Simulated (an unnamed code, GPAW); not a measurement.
# An Al chain with one Si atom in line: relaxation, then transmission at several levels, part 2 of 4

How well does an Al chain with one Si atom in line conduct once its atoms have relaxed, and how much do cheaper levels lose?

GPAW 26.7.0 and the unnamed code; unnamed-code plane waves; relaxation of the junction with the lead ends held; PAW set soft_1 (the session's first sound run).

So far. Step 2 (Relaxation): The relaxation lowered the energy of the cell by 0.471 eV.

**3. Plane-wave reference (PBE)**

A plane-wave run comes first: its basis does not favour the atoms, so it serves as the reference for the orbital bases.

This step: unnamed-code plane waves; Landauer transmission by layers, zero bias; PAW set soft_1 (unnamed code).

input.yaml reads:

```yaml
crystal:
  lattice:
    - [9.0, 0.0, 0.0]
    - [0.0, 9.0, 0.0]
    - [0.0, 0.0, 35.7478]
  atoms:
    - { symbol: Al, position: [0.5, 0.5, 0.0335684993] }
    - { symbol: Al, position: [0.5, 0.5, 0.100705498] }
    - { symbol: Al, position: [0.5, 0.5, 0.1678424966] }
    - { symbol: Al, position: [0.5, 0.5, 0.2349794952] }
    - { symbol: Al, position: [0.5, 0.5, 0.3021164939] }
    - { symbol: Al, position: [0.4250494258, 0.5051765325, 0.3706746114] }
    - { symbol: Al, position: [0.4689021865, 0.501964816, 0.4428659485] }
    - { symbol: Si, position: [0.3386359119, 0.5098059388, 0.4999189579] }
    - { symbol: Al, position: [0.4686308961, 0.5022883592, 0.5570267635] }
    - { symbol: Al, position: [0.4250082295, 0.5043673021, 0.6292801601] }
    - { symbol: Al, position: [0.5, 0.5, 0.6978835061] }
    - { symbol: Al, position: [0.5, 0.5, 0.7650205048] }
    - { symbol: Al, position: [0.5, 0.5, 0.8321575034] }
    - { symbol: Al, position: [0.5, 0.5, 0.899294502] }
    - { symbol: Al, position: [0.5, 0.5, 0.9664315007] }
kpoints:
  mp_grid: { grid: [1, 1, 2] }
hamiltonian:
  xc: pbe
  pseudopotentials: { kind: paw, paw: { folder: soft_1 } }
scf:
  occupations: { method: fermi_dirac, width: 0.1 }
output:
  transmission:
    leads: [[0, 1]]
    e_range: [-2, 2]
    de: 0.025
    kmesh: [1, 1]
    reduced_basis: true
  write_potential: true
  write_density: true
  volumetric_format: npy
  elf: true
```

The run is started by

```sh
dft run input.yaml --threads 4 --pin off --max-ram 8192MiB --backend cpu --events-out ev --progress --plain --runs-dir out
```

Numbers of over 12 decimals in the logs are rounded to 6 here.

The program printed:

```text
[...]
Crystal: 15 atoms, lattice volume = 2895.572 Å³
Basis set: ecut = 420 eV, 56523 PW (Γ)
Bands: 38, of which v1, the nominal top of the filled ones, is band 23 counted from 1 (22 counted from 0)
Symmetry: 1 space group operations
[...]
k-points: 2
[...]
SCF iter   1: F=—  HF=-8136.234610 eV  |F-HF|=—  |Δ(HF+E_count)|=         —  Δρ=1.35e-2  dr2=1.38e1  ethr=3.10e-3  ⟨swp⟩=8.0  Hψ=416  notcnv=0
[...]
SCF iter  11: F=-8133.262482 eV  HF=-8133.262482 eV  |F-HF|=8.80e-9  |Δ(HF+E_count)|=   6.42e-9  Δρ=3.95e-7  dr2=1.72e-8  ethr=2.17e-10  ⟨swp⟩=7.0  Hψ=260  notcnv=0
SCF 1 converged in 11 iterations: F = -8133.262482 eV  dr2 = 1.72e-8
[...]
transmission: 45 of 270 steps passed
transmission: 90 of 270 steps passed
[...]
transmission: 270 of 270 steps passed
WARN: The output density's exchange-correlation potential varies sharply where the density is thin. Do not read a vacuum level from v_tot or v_xc, or from such a field of the output density. On a cell that repeats whose density bears no net charge and no dipole along the vacuum's axis use v_es (v_loc + v_h of the components); under efield.dipole_correction with no amplitude use v_es + v_field, which holds any externa [...]
SCF converged after 11 iterations
Free energy (F): -8133.262482 eV
[...]
Internal energy: -8132.590881 eV  (E = F + TS)
E sigma→0 (E₀):  -8132.926681 eV
Entropy (-TS):   -0.671601 eV (-44.773 meV/atom)
Fermi energy:    -3.085411 eV
[...]
--- Band table (eV) ---
  k-point 0: bands = [... 19 lower, -3.4024, -3.3439, -3.1746, -3.1572, -3.1096, -2.9811, -2.7151, -2.6270, ... 11 higher]
  k-point 1: bands = [... 19 lower, -3.3391, -3.3013, -3.2966, -3.1860, -2.9778, -2.9220, -2.8626, -2.7292, ... 11 higher]
--- Transmission ---
  basis      : 717 plane waves across, 45 finite elements along
  points     : 1, standing for a mesh of 1 x 1
  filling    : by the input's occupations and mesh, since the crystals that have channels conduct as metals do. If one of these is a semiconductor, that mesh has misplaced its level
  energies   : 161 from -2.000000 to 2.000000 eV about the Fermi level, 0.025000 eV apart; the leads are filled to 0.000000 eV, and channels, transmission and decay are at 0.000000 eV
  crystal 0  : Al1, at the sites [0, 1], period 2.4000 Å, over 24.00 Å; its Hamiltonian steps by up to 3.7 meV
    offset         : up to 0.0000 Å between an atom of the period and one for which it stands
    filled         : 18.3 meV over the level at which it is neutral
    channels       : 2.000000e0 a spin
    conductance    : 1.9131e14 S/m² at 300 K; may be off by some 0.0 % by where its bands' edges are placed, 0.0 % from the distance to neutral
  junction   : crystal 0 to crystal 0, 0.70 to 34.05 Å
    transmission   : 1.310521e0 a spin
    error estimate : 4.271736e-4 a spin from the reduction of the transverse basis, at the most 1.417001e-3 at -0.325000 eV
    conductance    : 1.2502e14 S/m² at 300 K (1.2503e14 on every other energy)
    error estimate : 0.0 % from the energy spacing and 0.0 % from band edges of the leads and from resonances (wavevectors taken as independent; lower de), 0.1 % from the reduction of the transverse basis, 0.2 % from the steps of its leads' Hamiltonians or their offsets (lay more layers), 0.6 % from the distance to neutral
    resistance     : 2.7713e-3 Ω µm² beyond half of each lead's own
```

Wall time 40 s (4 threads of Arm Neoverse V1, shared host); peak memory 2.1 GiB; 2.4 min of CPU time.

This step gave:

- free energy: -8133.2625 eV
- lead level: 0 eV from the Fermi level
- transmission at the Fermi level (one spin): 1.311
- open channels of the lead at the Fermi level (one spin): 2
- step of the potential along the lead: 3.7 meV
- offset of the lead: 0 Å
- filling of the lead less its bulk value, in size: 18.3 meV
- conductance: 1.307 G₀

One spin. Transmission, zone mean against energy, zero at the Fermi level:

energy (eV), transmission, zone mean and a bar:
```
   -2.000       0.68 #########
   -1.900       0.62 ########
   -1.800       0.57 ########
   -1.700       0.52 #######
   -1.600       0.49 ######
   -1.500       0.46 ######
   -1.400       0.44 ######
   -1.300       0.37 #####
   -1.200       0.00 
   -1.100       0.00 
   -1.000       0.00 
   -0.900       0.00 
   -0.800       0.00 
   -0.700       0.00 
   -0.600       0.00 
   -0.500       0.00 
   -0.400       0.00 
   -0.300       0.66 #########
   -0.200       1.12 ###############
   -0.100       1.25 #################
    0.000       1.31 #################
    0.100       1.34 ##################
    0.200       1.35 ##################
    0.300       1.36 ##################
    0.400       1.37 ##################
    0.500       1.38 ##################
    0.600       1.37 ##################
    0.700       1.35 ##################
    0.800       1.32 #################
    0.900       1.22 ################
    1.000       1.61 #####################
    1.100       1.90 #########################
    1.200       2.08 ############################
    1.300       2.19 #############################
    1.400       2.24 ##############################
    1.500       2.27 ##############################
    1.575       2.27 ##############################
    1.600       2.27 ##############################
    1.700       2.26 ##############################
    1.800       2.23 #############################
    1.900       2.17 #############################
    2.000       2.08 ###########################
```

One spin. The open channels, zone mean by energy, zero at the Fermi level:

energy (eV), open channels, zone mean and a bar:
```
   -2.000       1.00 ##########
   -1.800       1.00 ##########
   -1.600       1.00 ##########
   -1.400       1.00 ##########
   -1.200       0.00 
   -1.000       0.00 
   -0.800       0.00 
   -0.600       0.00 
   -0.400       1.00 ##########
   -0.200       2.00 ####################
    0.000       2.00 ####################
    0.200       2.00 ####################
    0.400       2.00 ####################
    0.600       2.00 ####################
    0.800       2.00 ####################
    1.000       3.00 ##############################
    1.200       3.00 ##############################
    1.400       3.00 ##############################
    1.600       3.00 ##############################
    1.800       3.00 ##############################
    2.000       3.00 ##############################
```

Crystal 0, spin -, k parallel (0, 0); distinct values, listed up to 1.5 1/Å. Im kz of the slowest decaying states against energy, zero at the Fermi level:

```
energy (eV)  decay 1 (Å⁻¹)  decay 2 (Å⁻¹)  decay 3 (Å⁻¹)  decay 4 (Å⁻¹)
     -2.000          0.671          0.671           1.15           1.26
     -1.800          0.627          0.628           1.13           1.24
     -1.600          0.581          0.581           1.10           1.22
     -1.400          0.530          0.530           1.08           1.20
     -1.200         0.0405          0.474          0.474           1.06
     -1.000         0.0806          0.411          0.411           1.03
     -0.800          0.101          0.335          0.336           1.00
     -0.600          0.113          0.237          0.237          0.978
     -0.400        0.00516          0.119          0.951           1.08
     -0.200          0.121          0.923           1.06           1.14
      0.000          0.119          0.894           1.03           1.12
      0.200          0.112          0.865           1.01           1.09
      0.400          0.101          0.834          0.980           1.07
      0.600         0.0824          0.802          0.953           1.05
      0.800         0.0510          0.768          0.925           1.02
      1.000          0.733          0.896          0.994           1.08
      1.200          0.696          0.866          0.967           1.06
      1.400          0.657          0.835          0.940           1.03
      1.600          0.615          0.803          0.911           1.00
      1.800          0.571          0.770          0.882          0.978
      2.000          0.522          0.735          0.852          0.950
```

Crystal 0, spin -, k parallel (0, 0). Table of Re kz of states that move upwards by energy, zero at the Fermi level:

```
energy (eV)  channel 1 (Å⁻¹)  channel 2 (Å⁻¹)  channel 3 (Å⁻¹)
     -2.000             1.13                -                -
     -1.900             1.15                -                -
     -1.800             1.17                -                -
     -1.700             1.18                -                -
     -1.600             1.20                -                -
     -1.500             1.22                -                -
     -1.400             1.24                -                -
     -1.300             1.27                -                -
     -1.200                -                -                -
     -1.100                -                -                -
     -1.000                -                -                -
     -0.900                -                -                -
     -0.800                -                -                -
     -0.700                -                -                -
     -0.600                -                -                -
     -0.500                -                -                -
     -0.400           0.0143                -                -
     -0.300            0.168            0.168                -
     -0.200            0.237            0.238                -
     -0.100            0.291            0.291                -
      0.000            0.335            0.336                -
      0.100            0.375            0.375                -
      0.200            0.411            0.411                -
      0.300            0.444            0.444                -
      0.400            0.474            0.475                -
      0.500            0.503            0.504                -
      0.600            0.531            0.531                -
      0.700            0.556            0.557                -
      0.800            0.581            0.581                -
      0.900            0.605            0.605                -
      1.000            -1.26            0.628            0.628
      1.100            -1.24            0.650            0.650
      1.200            -1.22            0.671            0.671
      1.300            -1.20            0.692            0.692
      1.400            -1.19            0.712            0.712
      1.500            -1.17            0.731            0.732
      1.600            -1.16            0.750            0.751
      1.700            -1.15            0.769            0.769
      1.800            -1.13            0.787            0.787
      1.900            -1.12            0.805            0.805
      2.000            -1.11            0.822            0.822
```

The electrostatic potential energy of an electron (with the applied field's), less the Fermi level, planar mean oscillates, so the rows of the table below give means over windows of 2.38 Å about each position, cut where the curve ends. Its first 14 maxima inside the range that stand out by 2 % of the span (Å: eV): 1.2: 3.19, 2.4: 3.83, 3.6: 3.19, 4.8: 3.83, 6.0: 3.19, 7.1: 3.83, 8.3: 3.19, 9.5: 3.80, 10.7: 3.14, 12.1: 3.75, 13.3: 3.07, 14.6: 3.82, 17.0: 3.87, 18.8: 3.87. Its first 14 minima: 0.9: 3.16, 1.5: 3.16, 3.3: 3.16, 3.9: 3.16, 5.7: 3.16, 6.3: 3.16, 8.2: 3.17, 8.6: 3.16, 10.6: 3.13, 11.2: 3.11, 13.0: 3.04, 13.6: 3.04, 15.5: 3.18, 17.9: 3.15.

The electrostatic potential energy of an electron (with the applied field's), less the Fermi level, planar mean by z; means over each step:

```
z (Å)  electrostatic potential energy of an electron (with the applied field's), less the Fermi level, planar mean (eV)
 1.19                                                                                                              3.41
 3.57                                                                                                              3.41
 5.95                                                                                                              3.41
 8.33                                                                                                              3.41
10.71                                                                                                              3.36
13.09                                                                                                              3.30
15.47                                                                                                              3.46
17.85                                                                                                              3.51
20.23                                                                                                              3.46
22.61                                                                                                              3.30
24.99                                                                                                              3.36
27.37                                                                                                              3.41
29.75                                                                                                              3.41
32.13                                                                                                              3.41
34.51                                                                                                              3.40
```

The valence density, planar mean oscillates, so the rows of the table below give means over windows of 2.38 Å about each position, cut where the curve ends. Its maxima inside the range that stand out by 2 % of the span (Å: e/Å³): 2.4: 0.0176, 4.8: 0.0176, 7.1: 0.0176, 9.5: 0.0176, 11.8: 0.0166, 14.2: 0.0151, 17.3: 0.0265, 18.5: 0.0264, 21.6: 0.0150, 24.0: 0.0166, 26.2: 0.0176, 28.6: 0.0176, 31.0: 0.0176, 33.4: 0.0176. Its first 14 minima: 1.2: 0.0126, 3.6: 0.0126, 6.0: 0.0126, 8.3: 0.0127, 10.7: 0.0129, 13.3: 0.0126, 15.6: 0.0127, 17.9: 0.0246, 20.1: 0.0127, 22.5: 0.0126, 25.0: 0.0129, 27.4: 0.0127, 29.8: 0.0126, 32.2: 0.0126.

The valence density, planar mean by z; means over each step:

```
z (Å)  valence density, planar mean (e/Å³)
 1.19                               0.0154
 3.57                               0.0154
 5.95                               0.0154
 8.33                               0.0155
10.71                               0.0153
13.09                               0.0146
15.47                               0.0149
17.85                               0.0251
20.23                               0.0151
22.61                               0.0145
24.99                               0.0153
27.37                               0.0155
29.75                               0.0154
32.13                               0.0154
34.51                               0.0153
```

ELF in the ca plane at fractional y = 0.500, with atoms of Al and Si within 0.2 Å of it. It is the smooth field of the valence electrons, not physical close to the nuclei.

Ten even steps from '0' (0.00) to '9' (0.95), each cell a mean:
```
00000000000000000000000000000000000000000000
00000000000000000000000000000000000000000000
00000000000000000000000000000000000000000000
00000001000000000000000000000000000000000011
01111122211000000000000000000000000000001222
12222334332100001122210000001122211000012333
33344555543110112344432100012344432100124555
55666777764211134566654210135666653211235677
67887788876422356788876421257888876432357888
78987678987544578898887532468889987654468998
49995237998756789986788643578767899875689995
29993425999635899943368754688433699974489982
39993216999313899825258865688343499961169994
79996248998162799931279864799511699954449997
88886568998333899842699843699842699962259997
77765457888767998644789755689853578987688876
55543345678999986423578877788742257899988764
33322223567888874212478988888531135788887643
22211112356777652101358999987420013577776432
11100001234555431000246889875310002355554321
00000000122333210000125677754200000233332110
00000000001111100000012445432100000011111000
00000000000000000000001122210000000000000000
00000000000000000000000000000000000000000000
```
Columns run along c (16.0 Å, from fractional 0.25 to 0.70 of the cell), rows up along a (9.0 Å). Atoms in or near the plane, at fractional coordinates: Al at (0.30, 0.50), Al at (0.37, 0.43), Al at (0.44, 0.47), Si at (0.50, 0.34), Al at (0.56, 0.47), Al at (0.63, 0.43).

Valence density in the ca plane at fractional y = 0.500, with atoms of Al and Si within 0.2 Å of it. It is the smooth field of the valence electrons, not physical close to the nuclei.

Ten even steps from '0' (0.00 e/Å³) to '9' (0.49 e/Å³), each cell a mean:
```
00000000000000000000000000000000000000000000
00000000000000000000000000000000000000000000
00000000000000000000000000000000000000000000
00000000000000000000000000000000000000000000
00000000000000000000000000000000000000000000
00000000000000000000000000000000000000000000
00000000000000000000000000000000000000000000
00000100000000000000000000000000000000000000
11122221110000000011100000000011100000000112
33333333221111111222211000011222211111111233
35653223433222223332232111122323332222223443
36763114554323444431234322234322354432245552
36763124665312466521146544455311356532246663
35543234565212466521268866787422356531135653
22222223344212454332469964798532344532234433
11111111223333332222358843697432222333333221
00000000111222211111236755674211111122221100
00000000000111100000113566652100000011110000
00000000000000000000001344321000000000000000
00000000000000000000000111110000000000000000
00000000000000000000000000000000000000000000
00000000000000000000000000000000000000000000
00000000000000000000000000000000000000000000
00000000000000000000000000000000000000000000
```
Columns run along c (16.0 Å, from fractional 0.25 to 0.70 of the cell), rows up along a (9.0 Å). Atoms in or near the plane, at fractional coordinates: Al at (0.30, 0.50), Al at (0.37, 0.43), Al at (0.44, 0.47), Si at (0.50, 0.34), Al at (0.56, 0.47), Al at (0.63, 0.43).

Electrostatic potential energy in the ca plane at fractional y = 0.500, with atoms of Al and Si within 0.2 Å of it. With pseudopotentials it is smooth inside the atoms' cores, unlike the true potential.

Ten even steps from '0' (-20 eV) to '9' (1 eV), each cell a mean:
```
99999999999999999999999999999999999999999999
99999999999999999999999999999999999999999999
99999999999999999999999999999999999999999999
99999999999999999999999999999999999999999999
99999999999999999999999999999999999999999999
99999999999999999999999999999999999999999999
99999999999999999999999999999999999999999999
89999889999999999999999999999999999999999999
78887667899999999888889999999888899999999987
36763114788888898765578999998655789988888863
03631431577656787510137999986200268875578731
31513981365101476226405899873155047631036613
22522761451252156159814776762399136414513522
15751102650697146225415411253155046229922641
67875446761263157510145000025200267315513775
89988788875101478765674003016666788620026888
99999999987656789988885000027888899875578999
99999999999888899999997410168999999988889999
99999999999999999999999766789999999999999999
99999999999999999999999998999999999999999999
99999999999999999999999999999999999999999999
99999999999999999999999999999999999999999999
99999999999999999999999999999999999999999999
99999999999999999999999999999999999999999999
```
Columns run along c (16.0 Å, from fractional 0.25 to 0.70 of the cell; values clipped at the 3rd and 97th percentile), rows up along a (9.0 Å). Atoms in or near the plane, at fractional coordinates: Al at (0.30, 0.50), Al at (0.37, 0.43), Al at (0.44, 0.47), Si at (0.50, 0.34), Al at (0.56, 0.47), Al at (0.63, 0.43).

T at the Fermi level is 1.31 of 2 open channels a spin.

(Part 2 of 4 ends here.)

[Logs are printed without paths, hosts, clocks, repeated set-up lines and the standing remarks that a program may print on its own settings, such as how far it seeks lower states.]

[Hosts, paths, dates, database ids (printed as entryN), source tags and the programs' standing remarks are cut or masked in the printed files.]
